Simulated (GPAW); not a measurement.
# VGe2N4 monolayer: work function by functional and basis, part 2 of 2

How far do functional and basis move the work function of VGe2N4 monolayer?

GPAW 26.7.0; GPAW, PAW setups; layer in a repeated cell with vacuum, relaxation of atoms and in-plane cell (the session's first sound run).

So far, upper work function (eV): step 3 (the slab's potential, PBE, GPAW) 5.93; step 4 (RPBE) 5.76.

## (5) Self-consistent run: xc = "vdW-DF2"

Level of this step: GPAW, PAW setups; slab in vacuum (GPAW).

The same geometry under vdW-DF2, to see how far the functional moves the levels against the vacuum (the van der Waals functionals take revPBE setups).

Contents of run.py:

```python
import json
import numpy as np
from ase import Atoms
from gpaw import GPAW, PW

slab = Atoms(
    ['N', 'Ge', 'N', 'V', 'N', 'Ge', 'N'],
    positions=[
        [0.00000, 0.00000, 9.00000],
        [0.00000, 1.71646, 9.68067],
        [0.00000, 1.71646, 11.57415],
        [0.00000, 0.00000, 12.71850],
        [0.00000, 1.71646, 13.86285],
        [0.00000, 1.71646, 15.75633],
        [0.00000, 0.00000, 16.43701]],
    cell=[[2.97299, -0.0, 0.0], [-1.48649, 2.57469, 0.0], [0.0, 0.0, 25.437]],
    pbc=[True, True, False],
    magmoms=[0.0, 0.0, 0.0, 1.0, 0.0, 0.0, 0.0])

slab.calc = GPAW(mode=PW(500), xc='vdW-DF2', kpts={'size': (12, 12, 1), 'gamma': True},
                 occupations={'name': 'fermi-dirac', 'width': 0.05}, nbands='200%',
                 convergence={'density': 1e-05}, maxiter=200,
                 poissonsolver={'dipolelayer': 'xy'},
                 symmetry={'tolerance': 1e-3}, txt='slab.txt')
result = {}
energy = slab.get_potential_energy()
fermi = slab.calc.get_fermi_level()
v = slab.calc.get_electrostatic_potential().mean((0, 1)) - fermi
n = slab.calc.get_pseudo_density().mean((0, 1))
L = slab.cell[2, 2]
z = np.arange(len(v)) * L / len(v)
low, high = slab.positions[:, 2].min(), slab.positions[:, 2].max()
below, above = np.interp([low - 6.8, high + 6.8], z, v)
slopes = [np.interp(x, z, np.gradient(v, z)) for x in (low - 6.8, high + 6.8)]
eps = np.array([[slab.calc.get_eigenvalues(k, s) for k in range(len(slab.calc.get_ibz_k_points()))]
                for s in range(slab.calc.get_number_of_spins())]) - fermi
top, bottom = eps[eps < 0].max(), eps[eps > 0].min()
dipole = slab.get_dipole_moment()[2]
print(f'energy {energy:.4f} eV, Fermi level {fermi:.4f} eV, dipole {dipole:.5f} e A')
print(f'potential 6.8 A off the faces, from the Fermi level: lower {below:.4f} eV, upper {above:.4f} eV')
print(f'slope of the potential there: lower {slopes[0]:.5f}, upper {slopes[1]:.5f} eV/A')
print(f'nearest levels on the mesh: {top:.4f} and {bottom:.4f} eV')
print('magnetic moment', round(slab.get_magnetic_moment(), 3))
result.update(energy=energy, fermi=fermi, dipole=dipole, below=below, above=above, slopes=slopes, edges=[top, bottom],
              z=z.tolist(), v=v.tolist(), n=n.tolist(), positions=slab.positions.tolist(),
              forces=slab.get_forces(apply_constraint=False).tolist(), moments=slab.get_magnetic_moments().tolist())
json.dump(result, open('result.json', 'w'))
```

Run with:

```sh
$ OMP_NUM_THREADS=1 OPENBLAS_NUM_THREADS=1 python run.py
```

What it wrote:

```text
energy -251.6764 eV, Fermi level -0.6293 eV, dipole 0.00163 e A
potential 6.8 A off the faces, from the Fermi level: lower 6.4600 eV, upper 6.4589 eV
slope of the potential there: lower -0.00115, upper 0.00115 eV/A
nearest levels on the mesh: -0.0756 and 0.1917 eV
magnetic moment 0.982
```

Wall time 2.3 min (1 thread of Intel Xeon Platinum 8559C (Emerald Rapids), shared host); peak memory 0.56 GiB.

This step gave:

| Property | Result |
| --- | --- |
| dipole along the normal | 0.001628 e·Å |
| levels nearest the Fermi level on the mesh | -0.07564, 0.1917 eV from the Fermi level |
| upper work function | 6.459 eV |
| lower work function | 6.460 eV |
| site moments | 0.002151, 0.005126, -0.02270, 0.9104, -0.02270, 0.005126, 0.002151 μB |
| sum of the site moments | 0.8795 μB |

The electrostatic potential energy of an electron (without an applied field's), less the Fermi level, planar mean oscillates, so the rows of the table below give means over windows of 1.04 Å about each position, cut where the curve ends. Its maxima inside the range that stand out by 2 % of the span (Å: eV): 10.9: 0.516, 12.0: -6.90, 13.5: -6.90, 14.5: 0.516. Its minima: 9.6: -23.1, 11.6: -11.9, 12.7: -17.7, 13.8: -11.9, 15.8: -23.1.

Table of electrostatic potential energy of an electron (without an applied field's), less the Fermi level, planar mean by z; means over each step:

z (Å), electrostatic potential energy of an electron (without an applied field's), less the Fermi level, planar mean (eV) and a bar from the least value:
```
     0.52        6.5 ##############################
     1.56        6.5 ##############################
     2.60        6.5 ##############################
     3.64        6.5 ##############################
     4.68        6.5 ##############################
     5.72        6.5 ##############################
     6.76        6.4 ##############################
     7.80        5.4 #############################
     8.84      -10.6 ##########
     9.88      -16.6 ###
    10.92       -2.0 ####################
    11.96       -9.8 ###########
    13.00      -12.8 ########
    14.04       -6.1 ################
    15.08       -7.1 ##############
    16.12      -19.6 
    17.16        1.4 ########################
    18.20        6.3 ##############################
    19.24        6.4 ##############################
    20.28        6.5 ##############################
    21.32        6.5 ##############################
    22.36        6.5 ##############################
    23.40        6.5 ##############################
    24.44        6.5 ##############################
```

The upper face's work function is 6.459 eV, against 5.929 eV in the first plane-wave PBE run at this geometry.

## (6) OptPBE vdW: xc = "optPBE-vdW"

The same geometry under optPBE-vdW, to see how far the functional moves the levels against the vacuum (the van der Waals functionals take revPBE setups).

Changes to run.py since step 5:

```diff
@@ -19,3 +19,3 @@
 
-slab.calc = GPAW(mode=PW(500), xc='vdW-DF2', kpts={'size': (12, 12, 1), 'gamma': True},
+slab.calc = GPAW(mode=PW(500), xc='optPBE-vdW', kpts={'size': (12, 12, 1), 'gamma': True},
                  occupations={'name': 'fermi-dirac', 'width': 0.05}, nbands='200%',
```

What it wrote:

```text
energy -88.4714 eV, Fermi level -0.4774 eV, dipole 0.00163 e A
potential 6.8 A off the faces, from the Fermi level: lower 6.2086 eV, upper 6.2074 eV
slope of the potential there: lower -0.00113, upper 0.00113 eV/A
nearest levels on the mesh: -0.0367 and 0.1531 eV
magnetic moment 0.966
```

The job ended after 2.2 min (1 thread; peak memory 0.56 GiB).

Numbers from this step:

* levels nearest the Fermi level on the mesh: -0.03674, 0.1531 eV from the Fermi level
* upper work function: 6.207 eV
* lower work function: 6.209 eV
* site moments: 0.001495, 0.005228, -0.02877, 0.9098, -0.02877, 0.005228, 0.001495 μB
* sum of the site moments: 0.8657 μB

The upper face's work function is 6.207 eV, against 5.929 eV in the first plane-wave PBE run at this geometry.

## (7) Self-consistent run: xc = "revPBE"

The same geometry under revPBE, to see how far the functional moves the levels against the vacuum.

Changes to run.py since step 6:

```diff
@@ -19,3 +19,3 @@
 
-slab.calc = GPAW(mode=PW(500), xc='optPBE-vdW', kpts={'size': (12, 12, 1), 'gamma': True},
+slab.calc = GPAW(mode=PW(500), xc='revPBE', kpts={'size': (12, 12, 1), 'gamma': True},
                  occupations={'name': 'fermi-dirac', 'width': 0.05}, nbands='200%',
```

What it wrote:

```text
energy -47.8061 eV, Fermi level -0.1369 eV, dipole 0.00163 e A
potential 6.8 A off the faces, from the Fermi level: lower 5.7767 eV, upper 5.7755 eV
slope of the potential there: lower -0.00111, upper 0.00111 eV/A
nearest levels on the mesh: -0.0837 and 0.1819 eV
magnetic moment 0.984
```

Wall time 1.8 min (1 thread); peak memory 0.37 GiB.

Numbers from this step:

```
levels nearest the Fermi level on the mesh : -0.08368, 0.1819 eV from the Fermi level
upper work function                        : 5.776 eV
lower work function                        : 5.777 eV
site moments                               : 0.001579, 0.005539, -0.03190, 0.9308, -0.03190, 0.005539, 0.001579 μB
sum of the site moments                    : 0.8813 μB
```

The upper face's work function is 5.776 eV, against 5.929 eV in the first plane-wave PBE run at this geometry.

## (8) Self-consistent run: xc = "LDA"

The same geometry under LDA, to see how far the functional moves the levels against the vacuum.

Changes to run.py since step 7:

```diff
@@ -19,3 +19,3 @@
 
-slab.calc = GPAW(mode=PW(500), xc='revPBE', kpts={'size': (12, 12, 1), 'gamma': True},
+slab.calc = GPAW(mode=PW(500), xc='LDA', kpts={'size': (12, 12, 1), 'gamma': True},
                  occupations={'name': 'fermi-dirac', 'width': 0.05}, nbands='200%',
```

What it wrote:

```text
energy -56.4051 eV, Fermi level -0.7673 eV, dipole 0.00165 e A
potential 6.8 A off the faces, from the Fermi level: lower 6.4193 eV, upper 6.4181 eV
slope of the potential there: lower -0.00115, upper 0.00115 eV/A
nearest levels on the mesh: -0.1830 and 0.0152 eV
magnetic moment 0.751
```

The job ended after 1.8 min (1 thread; peak memory 0.35 GiB).

Numbers from this step:

- dipole along the normal: 0.001652 e·Å
- levels nearest the Fermi level on the mesh: -0.1830, 0.01520 eV from the Fermi level
- upper work function: 6.418 eV
- lower work function: 6.419 eV
- site moments: 1.61e-4, 0.003413, -0.01864, 0.6886, -0.01864, 0.003413, 1.61e-4 μB
- sum of the site moments: 0.6585 μB

The electrostatic potential energy of an electron (without an applied field's), less the Fermi level, planar mean oscillates, so the rows of the table below give means over windows of 1.13 Å about each position, cut where the curve ends. Its maxima inside the range that stand out by 2 % of the span (Å: eV): 10.8: 1.16, 12.0: -6.46, 13.5: -6.46, 14.6: 1.16. Its minima: 9.6: -22.7, 11.6: -11.6, 12.7: -17.0, 13.8: -11.6, 15.8: -22.7.

Table of electrostatic potential energy of an electron (without an applied field's), less the Fermi level, planar mean by z; means over each step:

```csv
z (Å),"electrostatic potential energy of an electron (without an applied field's), less the Fermi level, planar mean (eV)"
0.56,6.42
1.69,6.42
2.82,6.42
3.95,6.42
5.08,6.41
6.21,6.41
7.34,6.18
8.47,-2.54
9.60,-19.0
10.73,-1.73
11.86,-8.84
12.99,-12.1
14.12,-4.82
15.25,-10.2
16.38,-14.7
17.52,4.80
18.64,6.37
19.77,6.41
20.90,6.41
22.04,6.42
23.16,6.42
24.29,6.42
```

The upper face's work function is 6.418 eV, against 5.929 eV in the first plane-wave PBE run at this geometry.

## (9) Real-space grid: mode = "fd"

A real-space grid is a second complete basis, so it checks the plane-wave result.

Changes to run.py since step 8:

```diff
@@ -3,3 +3,3 @@
 from ase import Atoms
-from gpaw import GPAW, PW
+from gpaw import GPAW
 
@@ -19,3 +19,3 @@
 
-slab.calc = GPAW(mode=PW(500), xc='LDA', kpts={'size': (12, 12, 1), 'gamma': True},
+slab.calc = GPAW(mode='fd', h=0.18, xc='PBE', kpts={'size': (12, 12, 1), 'gamma': True},
                  occupations={'name': 'fermi-dirac', 'width': 0.05}, nbands='200%',
```

What it wrote:

```text
energy -52.7128 eV, Fermi level -5.9673 eV, dipole 0.00005 e A
potential 6.8 A off the faces, from the Fermi level: lower 5.9678 eV, upper 5.9667 eV
slope of the potential there: lower -0.00000, upper 0.00000 eV/A
nearest levels on the mesh: -0.0464 and 0.1491 eV
magnetic moment 0.971
```

Wall time 9.7 min (1 thread); peak memory 1.3 GiB.

Numbers from this step:

```yaml
dipole_along_the_normal: 4.57e-5 e·Å
levels_nearest_the_fermi_level_on_the_mesh: -0.04637, 0.1491 eV from the Fermi level
upper_work_function: 5.967 eV
lower_work_function: 5.968 eV
site_moments: 0.001715, 0.005323, -0.02901, 0.9081, -0.02901, 0.005323, 0.001715 μB
sum_of_the_site_moments: 0.8642 μB
```

The electrostatic potential energy of an electron (without an applied field's), less the Fermi level, planar mean oscillates, so the rows of the table below give means over windows of 1.09 Å about each position, cut where the curve ends. Its maxima inside the range that stand out by 2 % of the span (Å: eV): 10.9: 0.715, 12.0: -6.88, 13.4: -6.88, 14.5: 0.715. Its minima: 9.6: -23.2, 11.6: -11.8, 12.7: -17.7, 13.8: -11.8, 15.8: -23.2.

Electrostatic potential energy of an electron (without an applied field's), less the Fermi level, planar mean against z; means over each step:

| z (Å) | electrostatic potential energy of an electron (without an applied field's), less the Fermi level, planar mean (eV) |
| --- | --- |
| 0.55 | 5.97 |
| 1.64 | 5.97 |
| 2.73 | 5.97 |
| 3.82 | 5.97 |
| 4.91 | 5.97 |
| 6.00 | 5.97 |
| 7.09 | 5.88 |
| 8.18 | 2.41 |
| 9.27 | -18.9 |
| 10.36 | -7.07 |
| 11.45 | -6.26 |
| 12.54 | -13.3 |
| 13.63 | -8.91 |
| 14.72 | -2.09 |
| 15.81 | -19.4 |
| 16.90 | -4.23 |
| 17.99 | 5.66 |
| 19.08 | 5.96 |
| 20.17 | 5.97 |
| 21.26 | 5.97 |
| 22.35 | 5.97 |
| 23.44 | 5.97 |
| 24.53 | 5.97 |

The upper face's work function is 5.967 eV, against 5.929 eV in the first plane-wave PBE run at this geometry.

## (10) Atomic orbitals: mode = "lcao"

Atom-centred orbitals end a few angstrom from the surface, which tests how much the density's tail matters.

Changes to run.py since step 9:

```diff
@@ -19,4 +19,4 @@
 
-slab.calc = GPAW(mode='fd', h=0.18, xc='PBE', kpts={'size': (12, 12, 1), 'gamma': True},
-                 occupations={'name': 'fermi-dirac', 'width': 0.05}, nbands='200%',
+slab.calc = GPAW(mode='lcao', basis='dzp', h=0.18, xc='PBE', kpts={'size': (12, 12, 1), 'gamma': True},
+                 occupations={'name': 'fermi-dirac', 'width': 0.05}, nbands='120%',
                  convergence={'density': 1e-05}, maxiter=200,
```

What it wrote:

```text
energy -49.6704 eV, Fermi level -5.9058 eV, dipole 0.00005 e A
potential 6.8 A off the faces, from the Fermi level: lower 5.9064 eV, upper 5.9053 eV
slope of the potential there: lower -0.00000, upper -0.00000 eV/A
nearest levels on the mesh: -0.0066 and 0.1216 eV
magnetic moment 0.954
```

It took 10 min on 1 thread; peak memory 0.36 GiB.

Numbers from this step:

* levels nearest the Fermi level on the mesh: -0.006621, 0.1216 eV from the Fermi level
* upper work function: 5.905 eV
* lower work function: 5.906 eV
* site moments: 0.001481, 0.005114, -0.03048, 0.8969, -0.03048, 0.005114, 0.001481 μB
* sum of the site moments: 0.8491 μB

The electrostatic potential energy of an electron (without an applied field's), less the Fermi level, planar mean oscillates, so the rows of the table below give means over windows of 1.09 Å about each position, cut where the curve ends. Its maxima inside the range that stand out by 2 % of the span (Å: eV): 10.9: 0.596, 12.0: -6.90, 13.4: -6.90, 14.5: 0.596. Its minima: 9.6: -23.5, 11.6: -11.8, 12.7: -17.7, 13.8: -11.8, 15.8: -23.5.

The electrostatic potential energy of an electron (without an applied field's), less the Fermi level, planar mean by z; means over each step:

```csv
z (Å),"electrostatic potential energy of an electron (without an applied field's), less the Fermi level, planar mean (eV)"
0.55,5.91
1.64,5.91
2.73,5.91
3.82,5.91
4.91,5.91
6.00,5.91
7.09,5.85
8.18,2.34
9.27,-19.3
10.36,-7.22
11.45,-6.29
12.54,-13.3
13.63,-8.93
14.72,-2.21
15.81,-19.6
16.90,-4.40
17.99,5.65
19.08,5.90
20.17,5.91
21.26,5.91
22.35,5.91
23.44,5.91
24.53,5.91
```

The upper face's work function is 5.905 eV, against 5.929 eV in the first plane-wave PBE run at this geometry.

## (11) The ladder

Times are for 1 thread of Intel Xeon Platinum 8559C (Emerald Rapids), shared host. Results by setting:

```csv
no.,run,upper work function (eV),time,memory (GiB)
1,pw,5.929,1.8 min,0.38
2,RPBE,5.761,1.8 min,0.38
3,vdW DF2,6.459,2.3 min,0.56
4,optPBE vdW,6.207,2.2 min,0.56
5,revPBE,5.776,1.8 min,0.37
6,LDA,6.418,1.8 min,0.35
7,fd,5.967,9.7 min,1.3
8,lcao,5.905,10 min,0.36
```

## (12) Side by side

Results and costs are gathered.

This step: comparison of work functions, dipole and cost (GPAW 26.7.0).

Ladder, by row:

```
      step  code  work function, upper (eV)  work function, lower (eV)  dipole (e Å)  wall time (s)  peak memory (GiB)  threads
        pw  GPAW                      5.929                       5.93      0.001633          108.4               0.38        1
      RPBE  GPAW                      5.761                      5.762      0.001627            106               0.38        1
   vdW-DF2  GPAW                      6.459                       6.46      0.001628          136.1               0.56        1
optPBE-vdW  GPAW                      6.207                      6.209      0.001628          134.9               0.56        1
    revPBE  GPAW                      5.776                      5.777      0.001628          108.3               0.37        1
       LDA  GPAW                      6.418                      6.419      0.001652          107.4               0.35        1
        fd  GPAW                      5.967                      5.968       4.57e-5          579.9               1.27        1
      lcao  GPAW                      5.905                      5.906       4.57e-5          627.8               0.36        1
```

## (13) A changed run

One more run, with changed settings.

This step: GPAW, PAW setups; slab in vacuum (GPAW 26.7.0).

Changes to run.py since step 10:

```diff
@@ -3,3 +3,3 @@
 from ase import Atoms
-from gpaw import GPAW
+from gpaw import GPAW, PW
 
@@ -19,5 +19,5 @@
 
-slab.calc = GPAW(mode='lcao', basis='dzp', h=0.18, xc='PBE', kpts={'size': (12, 12, 1), 'gamma': True},
-                 occupations={'name': 'fermi-dirac', 'width': 0.05}, nbands='120%',
-                 convergence={'density': 1e-05}, maxiter=200,
+slab.calc = GPAW(mode=PW(500), xc='PBE', kpts={'size': (12, 12, 1), 'gamma': True},
+                 occupations={'name': 'fermi-dirac', 'width': 0.05}, nbands='100%',
+                 convergence={'density': 1e-05}, maxiter=100,
                  poissonsolver={'dipolelayer': 'xy'},
```

What it wrote:

```text
energy -50.2505 eV, Fermi level -0.2757 eV, dipole 0.00163 e A
potential 6.8 A off the faces, from the Fermi level: lower 5.9303 eV, upper 5.9291 eV
slope of the potential there: lower -0.00112, upper 0.00112 eV/A
nearest levels on the mesh: -0.0443 and 0.1448 eV
magnetic moment 0.97
```

Run time: 84 s. Hardware: 1 thread; peak memory 0.31 GiB.

The run finished. A setting was moved off its sound value on purpose, so it serves as a test and not as the result.

The fault put into the input: too few bands (nbands = "100 % of the filled bands").

The two runs compared:

```
                    quantity  this run  sound run  difference
    upper work function (eV)    5.9291     5.9291     -1.4e-5
    lower work function (eV)    5.9303     5.9303     -1.4e-5
sum of the site moments (μB)   0.86273    0.86288     -1.5e-4
```

## (14) Summary of results

* work function, both faces: 5.93 eV
* dipole along the normal: 0.0016 e Å, near the numerical noise

With plane waves and PBE the work function is 5.93 eV on the upper face and 5.93 eV on the lower. Over the sound runs of the table the upper face's work function spans 5.761 (RPBE) to 6.459 eV (vdW-DF2). The small printed dipole stands for a step of -39 meV from the lower to the upper face, and the probes find -1.2 meV; values this small are near the numerical noise of both. One magnetic start was tried; another order may lie lower. The layer's cell and atoms come from the relaxation; spin-orbit coupling and temperature are left out.

[Logs are printed without paths, hosts, clocks, repeated set-up lines and the standing remarks that a program may print on its own settings, such as how far it seeks lower states.]

[Hosts, paths, dates, database ids (printed as entryN), source tags and the programs' standing remarks are cut or masked in the printed files.]
